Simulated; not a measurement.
# Ab initio dynamics of molten K2Si2O5 (108 atoms)

What local order and mobility does K2Si2O5 (108 atoms) show in DFT dynamics?

Method: Kohn-Sham DFT, PBE, PAW (set soft_2), plane waves.

### 1. The starting structure

The cell holds 108 atoms: 24 K, 60 O and 24 Si. Cell: a = 12.519 Å, b = 12.519 Å, c = 12.519 Å, α = 90.0°, β = 90.0°, γ = 90.0°. 108 atoms (24 K, 60 O, 24 Si) packed at random in a cube at 2.18 g/cm³ and pushed apart as soft spheres, cations and anions kept from their own kind; a start for melting by ab initio MD, not an equilibrated structure.

Before any run, some limits are plain. The Brillouin zone is sampled at Γ only, in a cell whose shortest periodic width is 13 Å.

### 2. Single point at the start

The forces at the start show how far the geometry lies from a minimum of this functional.

File input.yaml:

```yaml
crystal:
  lattice:
    - [12.5191, 0.0, 0.0]
    - [0.0, 12.5191, 0.0]
    - [0.0, 0.0, 12.5191]
  atoms:
    - { symbol: K, position: [0.08692, 0.29528, 0.77193] }
    - { symbol: K, position: [0.00579, 0.08857, 0.86584] }
    - { symbol: K, position: [0.91203, 0.11475, 0.19575] }
    - { symbol: K, position: [0.37661, 0.34272, 0.03773] }
    - { symbol: K, position: [0.2033, 0.30371, 0.44308] }
    - { symbol: K, position: [0.21788, 0.4738, 0.91419] }
    - { symbol: K, position: [0.23421, 0.07713, 0.92066] }
    - { symbol: K, position: [0.88498, 0.37947, 0.43724] }
    - { symbol: K, position: [0.55435, 0.81907, 0.23801] }
    - { symbol: K, position: [0.67124, 0.1455, 0.25743] }
    - { symbol: K, position: [0.28306, 0.91771, 0.28781] }
    - { symbol: K, position: [0.59266, 0.84857, 0.52247] }
    - { symbol: K, position: [0.56614, 0.02359, 0.02899] }
    - { symbol: K, position: [0.77037, 0.90244, 0.67891] }
    - { symbol: K, position: [0.49372, 0.80052, 0.01154] }
    - { symbol: K, position: [0.78053, 0.11607, 0.00077] }
    - { symbol: K, position: [0.75914, 0.6827, 0.53173] }
    - { symbol: K, position: [0.79671, 0.1303, 0.76657] }
    - { symbol: K, position: [0.6902, 0.60048, 0.24316] }
    - { symbol: K, position: [0.25983, 0.68099, 0.43081] }
    - { symbol: K, position: [0.36817, 0.3433, 0.63296] }
    - { symbol: K, position: [0.36363, 0.09323, 0.1536] }
    - { symbol: K, position: [0.08252, 0.26216, 0.00473] }
    - { symbol: K, position: [0.26685, 0.74818, 0.04477] }
    - { symbol: O, position: [0.0091, 0.65151, 0.06018] }
    - { symbol: O, position: [0.90747, 0.29993, 0.88803] }
    - { symbol: O, position: [0.41351, 0.20249, 0.40868] }
    - { symbol: O, position: [0.32274, 0.79885, 0.68331] }
    - { symbol: O, position: [0.75334, 0.44276, 0.07582] }
    - { symbol: O, position: [0.59956, 0.31467, 0.57819] }
    - { symbol: O, position: [0.06773, 0.40398, 0.56822] }
    - { symbol: O, position: [0.31001, 0.85637, 0.87005] }
    - { symbol: O, position: [0.56675, 0.11503, 0.74956] }
    - { symbol: O, position: [0.55873, 0.6006, 0.68571] }
    - { symbol: O, position: [0.38067, 0.58268, 0.1137] }
    - { symbol: O, position: [0.27482, 0.02151, 0.52591] }
    - { symbol: O, position: [0.91443, 0.53573, 0.88322] }
    - { symbol: O, position: [0.1886, 0.46577, 0.70346] }
    - { symbol: O, position: [0.19279, 0.68842, 0.23195] }
    - { symbol: O, position: [0.46996, 0.92771, 0.67339] }
    - { symbol: O, position: [0.91634, 0.96238, 0.0464] }
    - { symbol: O, position: [0.19832, 0.14523, 0.67617] }
    - { symbol: O, position: [0.38217, 0.60325, 0.87454] }
    - { symbol: O, position: [0.8383, 0.84407, 0.27741] }
    - { symbol: O, position: [0.76313, 0.33371, 0.27245] }
    - { symbol: O, position: [0.67686, 0.97099, 0.37409] }
    - { symbol: O, position: [0.58897, 0.22561, 0.08162] }
    - { symbol: O, position: [0.5951, 0.57015, 0.92324] }
    - { symbol: O, position: [0.07597, 0.94285, 0.53651] }
    - { symbol: O, position: [0.87022, 0.75744, 0.92135] }
    - { symbol: O, position: [0.87126, 0.27158, 0.63028] }
    - { symbol: O, position: [0.36408, 0.05439, 0.74914] }
    - { symbol: O, position: [0.15901, 0.05285, 0.11521] }
    - { symbol: O, position: [0.09314, 0.65656, 0.5562] }
    - { symbol: O, position: [0.35656, 0.5528, 0.62471] }
    - { symbol: O, position: [0.66074, 0.74209, 0.79519] }
    - { symbol: O, position: [0.48711, 0.48481, 0.29245] }
    - { symbol: O, position: [0.07747, 0.88836, 0.25675] }
    - { symbol: O, position: [0.76833, 0.07882, 0.56498] }
    - { symbol: O, position: [0.88131, 0.85229, 0.50752] }
    - { symbol: O, position: [0.5414, 0.93504, 0.83619] }
    - { symbol: O, position: [0.44334, 0.70117, 0.53087] }
    - { symbol: O, position: [0.93123, 0.42445, 0.17712] }
    - { symbol: O, position: [0.80949, 0.94427, 0.88093] }
    - { symbol: O, position: [0.80323, 0.72059, 0.11319] }
    - { symbol: O, position: [0.66022, 0.5239, 0.43638] }
    - { symbol: O, position: [0.91298, 0.58724, 0.42534] }
    - { symbol: O, position: [0.17896, 0.47265, 0.15131] }
    - { symbol: O, position: [0.33854, 0.34469, 0.24668] }
    - { symbol: O, position: [0.97761, 0.17278, 0.38661] }
    - { symbol: O, position: [0.42563, 0.15827, 0.95017] }
    - { symbol: O, position: [0.97379, 0.09238, 0.65834] }
    - { symbol: O, position: [0.72357, 0.88739, 0.0568] }
    - { symbol: O, position: [0.07127, 0.46226, 0.34816] }
    - { symbol: O, position: [0.88837, 0.59434, 0.67168] }
    - { symbol: O, position: [0.05683, 0.89406, 0.77157] }
    - { symbol: O, position: [0.20996, 0.13424, 0.30651] }
    - { symbol: O, position: [0.77186, 0.41295, 0.72573] }
    [... 24 atom lines left out ...]
    - { symbol: Si, position: [0.86145, 0.97247, 0.37605] }
    - { symbol: Si, position: [0.15364, 0.51189, 0.55509] }
    - { symbol: Si, position: [0.48366, 0.67516, 0.8128] }
    - { symbol: Si, position: [0.05276, 0.13062, 0.49511] }
    - { symbol: Si, position: [0.76871, 0.31463, 0.12626] }
    - { symbol: Si, position: [0.05354, 0.75828, 0.14362] }
kpoints:
  mp_grid: { grid: [1, 1, 1] }
hamiltonian:
  xc: pbe
scf:
  occupations: { method: fermi_dirac, width: 0.259 }
output:
  forces: true
```

Launch:

```sh
> dft run input.yaml --threads 32 --pin off --max-ram 143360MiB --backend cuda --events-out ev --progress --plain --runs-dir out
```

Numbers of over 12 decimals in the logs are rounded to 6 here.

The program printed:

```text
band count auto-derived: 477 (N_el = 672.0; filled up to band 336; 444 by the electrons, moments and atoms)
Engine: dft, aarch64-unknown-linux-gnu
Pseudopotentials: kind: paw
Pseudopotential: K, paw, valence charge 9, recommended cutoff 420 eV (normal), K.paw
Pseudopotential: O, paw, valence charge 6, recommended cutoff 420 eV (normal), O.paw
Pseudopotential: Si, paw, valence charge 4, recommended cutoff 420 eV (normal), Si.paw
[... 5 lines on functional and potentials left out ...]
device memory: the entry about to start is reckoned to put 4.9 GiB on a device that reports 182.5 GiB free
GPU FFT provider: cuFFT
GPU libraries: cuBLAS 13.8.1, cuFFT 12.4.0, cuSOLVER 12.3.2
GPU matrix products: emulated (plane waves: as basis.precision tells), large ones in fixed point in workspaces of 1.00 GiB
Crystal: 108 atoms, lattice volume = 1962.092 Å³
Basis set: ecut = 420 eV, 38401 PW (Γ), exchange–correlation on 180×180×180 points (8 copies of the dense FFT grid, shifted against one another)
Bands: 477, of which v1, the nominal top of the filled ones, is band 336 counted from 1 (335 counted from 0)
Symmetry: 1 space group operations
Space group: P1 (ITA 1), of the structure as read, at distance tolerance 1.3e-4 Å
k-points: 1
[... 7 lines on functional and potentials left out ...]
Initial density: superposition of atomic densities (neutral atoms: chi_scale 0, normalization atom), corrected by the library's trained network
Initial wavefunctions: pseudopotential atomic-orbital guess
GPU buffer pool allocated for 729000 grid points (all kernels)
GPU transforms: local potential and band sums: pruned to the plane-wave sphere, on 81×81×81
Functional: x = pbe(κ = 0.804, μ = 0.219515), c = pbe(β = 0.066725)
SCF iter   1: F=—  HF=-86110.885665 eV  |F-HF|=—  |Δ(HF+E_count)|=         —  Δρ=1.65e-2  dr2=9.50e0  ethr=1.77e-3  ⟨swp⟩=9.0  Hψ=2443  notcnv=0
preconditioner: auto → LDOS  [metal: Δε(μ)=0.016 eV  Ē_g=12.182 eV  σ=0.259 eV  W_gap=0.02  n_scr=388 (ndim 8)  ℏωp=20.9 eV  f_vac=0.067  D(μ)=74.15/eV (n_scr^D=618)  β→1.0]
SCF iter   2: F=—  HF=-86110.431391 eV  |F-HF|=—  |Δ(HF+E_count)|=   4.54e-1  Δρ=6.59e-3  dr2=6.01e-1  ethr=1.41e-3  ⟨swp⟩=1.0  Hψ=549  notcnv=0
SCF iter   3: F=—  HF=-86110.427494 eV  |F-HF|=—  |Δ(HF+E_count)|=   3.90e-3  Δρ=3.56e-3  dr2=1.86e-1  ethr=8.94e-5  ⟨swp⟩=2.0  Hψ=682  notcnv=0
SCF iter   4: F=—  HF=-86110.405955 eV  |F-HF|=—  |Δ(HF+E_count)|=   2.15e-2  Δρ=5.61e-4  dr2=8.54e-3  ethr=2.77e-5  ⟨swp⟩=2.0  Hψ=529  notcnv=0
SCF iter   5: F=—  HF=-86110.405922 eV  |F-HF|=—  |Δ(HF+E_count)|=   3.33e-5  Δρ=2.11e-4  dr2=1.30e-3  ethr=1.27e-6  ⟨swp⟩=2.0  Hψ=695  notcnv=0
SCF iter   6: F=—  HF=-86110.405936 eV  |F-HF|=—  |Δ(HF+E_count)|=   1.42e-5  Δρ=7.52e-5  dr2=1.73e-4  ethr=1.93e-7  ⟨swp⟩=2.0  Hψ=639  notcnv=0
SCF iter   7: F=—  HF=-86110.409746 eV  |F-HF|=—  |Δ(HF+E_count)|=   3.81e-3  Δρ=2.71e-5  dr2=2.16e-5  ethr=2.57e-8  ⟨swp⟩=2.0  Hψ=731  notcnv=0
SCF iter   8: F=—  HF=-86110.409749 eV  |F-HF|=—  |Δ(HF+E_count)|=   3.25e-6  Δρ=9.80e-6  dr2=2.80e-6  ethr=3.22e-9  ⟨swp⟩=3.0  Hψ=724  notcnv=0
SCF iter   9: F=-86110.409749 eV  HF=-86110.409749 eV  |F-HF|=1.51e-7  |Δ(HF+E_count)|=   4.91e-8  Δρ=3.41e-6  dr2=2.86e-7  ethr=1.49e-10  ⟨swp⟩=4.0  Hψ=1167  notcnv=0
SCF 1 converged in 9 iterations: F = -86110.409749 eV  dr2 = 2.86e-7
  greatest PAW one-centre occupation: 0.988 electrons in one spin orbital (limit 2), on the K atom at site 2 (counted from 0), in its partial waves of l = 0
SCF converged after 9 iterations
Free energy (F): -86110.409749 eV
Harris-Foulkes:  -86110.409749 eV  (|F-HF|=1.51e-7)
Internal energy: -86095.281310 eV  (E = F + TS)
E sigma→0 (E₀):  -86102.845529 eV
Entropy (-TS):   -15.128439 eV (-140.078 meV/atom)
Fermi energy:    3.342938 eV
--- Per-component energies (eV) ---
  E_band       = -4068.556623
  E_kinetic    = 17226.389022
  E_local      = -40211.220864  (includes V_loc(G=0)·N_el)
  E_nonlocal   = 3776.362667
  E_hartree    = 14249.621126
  E_xc         = -8880.024185
  E_vxc        = -10568.917415  (∫ρ·V_xc dr)
  E_paw        = -40461.266870  (= ΣΔE_a)
  E_vpaw       = -2790.546860  (= ΣTr[D̂ρ^β])
  E_aug_tail   = 0.137934  (compensation charges beyond the density's cutoff)
  E_ewald      = -31795.280140
  E_smearing   = -15.128439  (= −TS)
  E_closure    = -0.000000  (closes the sum)
  Σ components = -86110.409749   (vs F -86110.409749, Δ=0.00e0)
--- Forces (eV/Å), atoms counted from 1 ---
[... 108 lines of forces left out ...]
  max |Σ_I F_I| component: 3.24e-4 eV/Å
```

Elapsed: 1.8 s, on 1 × NVIDIA GB200 with 32 threads of Arm Neoverse V2, shared host; peak memory 1.5 GiB; 4.6 s of CPU time.

In the SCF lines HF is the Harris–Foulkes energy and dr2 the Hartree energy of the density residual, in eV; the loop may stop once dr2 is under the threshold and the program's other checks hold. Hψ counts applications of the Hamiltonian.

That memory is the host's; the program planned up to 4.9 GiB on the GPU. Forces of this run were stored rounded, and per-atom blocks of the log weren't kept.

The run gave:

```
free energy            : -86110.4097 eV
free energy per atom   : -797.3186 eV/atom
SCF cycles             : 9
r.m.s. force component : 1.796 eV/Å
longest force          : 6.802 eV/Å
Fermi energy           : 3.343 eV
```

The r.m.s. force component of 1.8 eV/Å sets the starting point.

Length of the force by element:

```
element  coordination  atoms  mean length of the force (eV/Å)  spread  least  most
      K           all     24                             1.27   0.353  0.474  1.91
      O           all     60                             2.67    1.23  0.382  6.04
     Si           all     24                             4.22    1.56  0.814  6.80
```

### 3. Melting at 3000 K

The random start is held at a high temperature, to make it forget its packing.

Edit input.yaml of step 2 so:

```diff
@@ -15 +15,8 @@
   forces: true
+md:
+  timestep: 1.5
+  n_steps: 580
+  ensemble: nvt_langevin
+  temperature: 3000
+  initial_velocities: maxwell_boltzmann
+  seed: 2544
```

The program printed:

```text
Warning: md: disabling space-group detection — thermal motion breaks the input geometry's symmetry, so no spatial operation reduces the k-mesh or symmetrises the density; time reversal is kept, so that k and −k are solved as one point where they differ and the mesh holds both, and exact exchange and, on two spinor components, a DFT+U term hold to it where the run has them: [...]
[...]
Crystal: 108 atoms, lattice volume = 1962.092 Å³
Basis set: ecut = 420 eV, 38401 PW (Γ), exchange–correlation on 180×180×180 points (8 copies of the dense FFT grid, shifted against one another)
Bands: 477, of which v1, the nominal top of the filled ones, is band 336 counted from 1 (335 counted from 0)
Symmetry: 1 space group operations
k-points: 1
[...]
SCF iter   1: F=—  HF=-86110.885666 eV  |F-HF|=—  |Δ(HF+E_count)|=         —  Δρ=1.65e-2  dr2=9.50e0  ethr=1.77e-3  ⟨swp⟩=9.0  Hψ=2443  notcnv=0
[...]
SCF iter   2: F=—  HF=-86110.431386 eV  |F-HF|=—  |Δ(HF+E_count)|=   4.54e-1  Δρ=6.59e-3  dr2=6.01e-1  ethr=1.41e-3  ⟨swp⟩=1.0  Hψ=549  notcnv=0
[...]
SCF iter  10: F=-86110.409749 eV  HF=-86110.409749 eV  |F-HF|=2.78e-8  |Δ(HF+E_count)|=   3.74e-8  Δρ=1.36e-6  dr2=4.84e-8  ethr=1.49e-11  ⟨swp⟩=4.0  Hψ=1180  notcnv=0
SCF 1 converged in 10 iterations: F = -86110.409749 eV  dr2 = 4.84e-8
[...]
md step     0: t =     0.00 fs  T =  2972.2 K  F+E_penalty+E_count = -86110.40974907 eV  E_kin = 41.492460 eV  (10 SCF iters)
[... from here on, the SCF cycles and remarks between the steps are left out ...]
md step    30: t =    45.00 fs  T =  5757.7 K  F+E_penalty+E_count = -86163.95551300 eV  E_kin = 80.378297 eV  (13 SCF iters)
md step    66: t =    99.00 fs  T =  5001.1 K  F+E_penalty+E_count = -86181.73816148 eV  E_kin = 69.816439 eV  (11 SCF iters)
md step   102: t =   153.00 fs  T =  4726.0 K  F+E_penalty+E_count = -86206.66856990 eV  E_kin = 65.975509 eV  (9 SCF iters)
md step   138: t =   207.00 fs  T =  4363.6 K  F+E_penalty+E_count = -86217.66964957 eV  E_kin = 60.916631 eV  (12 SCF iters)
md step   174: t =   261.00 fs  T =  3822.9 K  F+E_penalty+E_count = -86228.96502798 eV  E_kin = 53.367344 eV  (9 SCF iters)
md step   210: t =   315.00 fs  T =  3442.6 K  F+E_penalty+E_count = -86233.51671414 eV  E_kin = 48.058567 eV  (13 SCF iters)
md step   246: t =   369.00 fs  T =  3363.7 K  F+E_penalty+E_count = -86239.55348352 eV  E_kin = 46.958134 eV  (10 SCF iters)
md step   282: t =   423.00 fs  T =  2961.7 K  F+E_penalty+E_count = -86241.96618238 eV  E_kin = 41.345176 eV  (9 SCF iters)
md step   318: t =   477.00 fs  T =  3064.7 K  F+E_penalty+E_count = -86248.31621093 eV  E_kin = 42.783369 eV  (9 SCF iters)
md step   354: t =   531.00 fs  T =  3409.8 K  F+E_penalty+E_count = -86250.19014779 eV  E_kin = 47.600454 eV  (9 SCF iters)
md step   390: t =   585.00 fs  T =  3424.4 K  F+E_penalty+E_count = -86261.63421681 eV  E_kin = 47.804230 eV  (13 SCF iters)
md step   426: t =   639.00 fs  T =  3011.8 K  F+E_penalty+E_count = -86257.04134947 eV  E_kin = 42.044840 eV  (10 SCF iters)
md step   450: t =   675.00 fs  T =  3749.7 K  F+E_penalty+E_count = -86265.79245954 eV  E_kin = 52.346105 eV  (13 SCF iters)
md step   456: t =   684.00 fs  T =  3139.3 K  F+E_penalty+E_count = -86256.45838598 eV  E_kin = 43.824417 eV  (9 SCF iters)
md step   462: t =   693.00 fs  T =  2993.0 K  F+E_penalty+E_count = -86255.85703979 eV  E_kin = 41.782542 eV  (10 SCF iters)
md step   468: t =   702.00 fs  T =  3031.3 K  F+E_penalty+E_count = -86256.29425052 eV  E_kin = 42.316851 eV  (10 SCF iters)
md step   474: t =   711.00 fs  T =  3204.0 K  F+E_penalty+E_count = -86260.02022545 eV  E_kin = 44.728645 eV  (8 SCF iters)
md step   480: t =   720.00 fs  T =  2966.2 K  F+E_penalty+E_count = -86261.15162326 eV  E_kin = 41.408324 eV  (11 SCF iters)
md step   486: t =   729.00 fs  T =  2985.2 K  F+E_penalty+E_count = -86261.16821771 eV  E_kin = 41.674120 eV  (8 SCF iters)
md step   492: t =   738.00 fs  T =  3019.9 K  F+E_penalty+E_count = -86262.06721937 eV  E_kin = 42.157918 eV  (9 SCF iters)
md step   498: t =   747.00 fs  T =  2878.8 K  F+E_penalty+E_count = -86259.92633942 eV  E_kin = 40.187684 eV  (9 SCF iters)
md step   504: t =   756.00 fs  T =  2648.5 K  F+E_penalty+E_count = -86257.05283618 eV  E_kin = 36.973427 eV  (11 SCF iters)
md step   510: t =   765.00 fs  T =  2955.7 K  F+E_penalty+E_count = -86260.04682690 eV  E_kin = 41.262064 eV  (13 SCF iters)
[...]
md step   546: t =   819.00 fs  T =  2723.0 K  F+E_penalty+E_count = -86260.75351888 eV  E_kin = 38.012605 eV  (9 SCF iters)
md step   552: t =   828.00 fs  T =  2931.1 K  F+E_penalty+E_count = -86265.87914550 eV  E_kin = 40.918278 eV  (9 SCF iters)
md step   558: t =   837.00 fs  T =  2988.0 K  F+E_penalty+E_count = -86265.86121895 eV  E_kin = 41.712425 eV  (9 SCF iters)
md step   564: t =   846.00 fs  T =  3157.6 K  F+E_penalty+E_count = -86265.90055519 eV  E_kin = 44.080059 eV  (9 SCF iters)
md step   570: t =   855.00 fs  T =  2813.1 K  F+E_penalty+E_count = -86260.49246040 eV  E_kin = 39.271619 eV  (13 SCF iters)
md step   576: t =   864.00 fs  T =  2680.5 K  F+E_penalty+E_count = -86257.83496373 eV  E_kin = 37.419564 eV  (10 SCF iters)
md step   579: t =   868.50 fs  T =  2810.9 K  F+E_penalty+E_count = -86257.88044366 eV  E_kin = 39.241077 eV  (9 SCF iters)
md step   580: t =   870.00 fs  T =  2808.9 K  F+E_penalty+E_count = -86258.44849332 eV  E_kin = 39.211943 eV  (11 SCF iters)
SCF converged after 11 iterations
Free energy (F): -86258.448493 eV
[...]
Internal energy: -86255.640915 eV  (E = F + TS)
E sigma→0 (E₀):  -86257.044704 eV
Entropy (-TS):   -2.807578 eV (-25.996 meV/atom)
Fermi energy:    3.888743 eV
[...]
--- Forces (eV/Å), atoms counted from 1 ---
[... 108 lines of forces left out ...]
  max |Σ_I F_I| component: 1.32e-4 eV/Å
--- MD trajectory: 580 steps, t = 0.0 → 870.0 fs ---
  final state: T = 2808.9 K   F+E_penalty+E_count = -86258.44849332 eV   E_kin = 39.211943 eV
```

Run time: 4.6 min. Hardware: 1 × NVIDIA GB200 with 32 threads; peak memory 1.5 GiB.

That memory is the host's.

The program notes that it switched symmetry off.

The trajectory, sampled:

```
time (fs)  T (K)  potential (meV/atom)
      0.0   2972                   0.0
     63.0   5040                -488.5
    117.0   4783                -729.9
    180.0   4220                -954.5
    243.0   3738               -1049.6
    297.0   3512               -1124.8
    351.0   3155               -1160.5
    414.0   3029               -1193.7
    468.0   3308               -1292.9
    531.0   3410               -1294.3
    579.0   3200               -1365.9
    639.0   3012               -1357.7
    702.0   3031               -1350.8
    756.0   2649               -1357.8
    810.0   2668               -1412.5
    870.0   2809               -1370.7
```

Mean square displacement from the first frame to the last: K 6.6 Å², O 7.5 Å², Si 4.2 Å².

The mean square displacement by time lag:

```
time lag (fs)  K (Å²)   O (Å²)  Si (Å²)
            2  4.7e-4  0.00128   7.2e-4
           20  0.0730    0.166   0.0898
           38   0.240    0.427    0.226
           56   0.456    0.689    0.368
           74   0.689    0.906    0.497
           92   0.924     1.10    0.619
          110    1.15     1.28    0.733
          128    1.37     1.46    0.839
          146    1.57     1.62    0.944
          164    1.76     1.78     1.05
          182    1.93     1.93     1.15
          200    2.11     2.09     1.24
          218    2.27     2.24     1.34
          236    2.43     2.40     1.44
          254    2.58     2.56     1.52
          272    2.73     2.71     1.60
          290    2.88     2.84     1.68
          308    3.04     2.96     1.74
          326    3.20     3.08     1.80
          344    3.36     3.20     1.86
          362    3.50     3.31     1.91
          380    3.64     3.41     1.96
          398    3.77     3.51     2.00
          416    3.88     3.60     2.04
          435    4.01     3.70     2.08
```

Over the second half of 870 fs the temperature averages 3085 K with swings of 242 K r.m.s. From first frame to last O has the largest mean square displacement, 7.5 Å² at the end; the farthest move is 6.63 Å. By the end of the lags followed (0.43 ps), the least mobile element has a mean square displacement of 2.1 Å², too little over such short lags to show that the memory of the start is lost. The run spans 0.87 ps, too short for its means to be equilibrium values.

[end of part 1 of 5]

[Logs are printed without paths, hosts, clocks, repeated set-up lines and the standing remarks that a program may print on its own settings, such as how far it seeks lower states.]

[Hosts, paths, dates, database ids (printed as entryN), source tags and the programs' standing remarks are cut or masked in the printed files.]
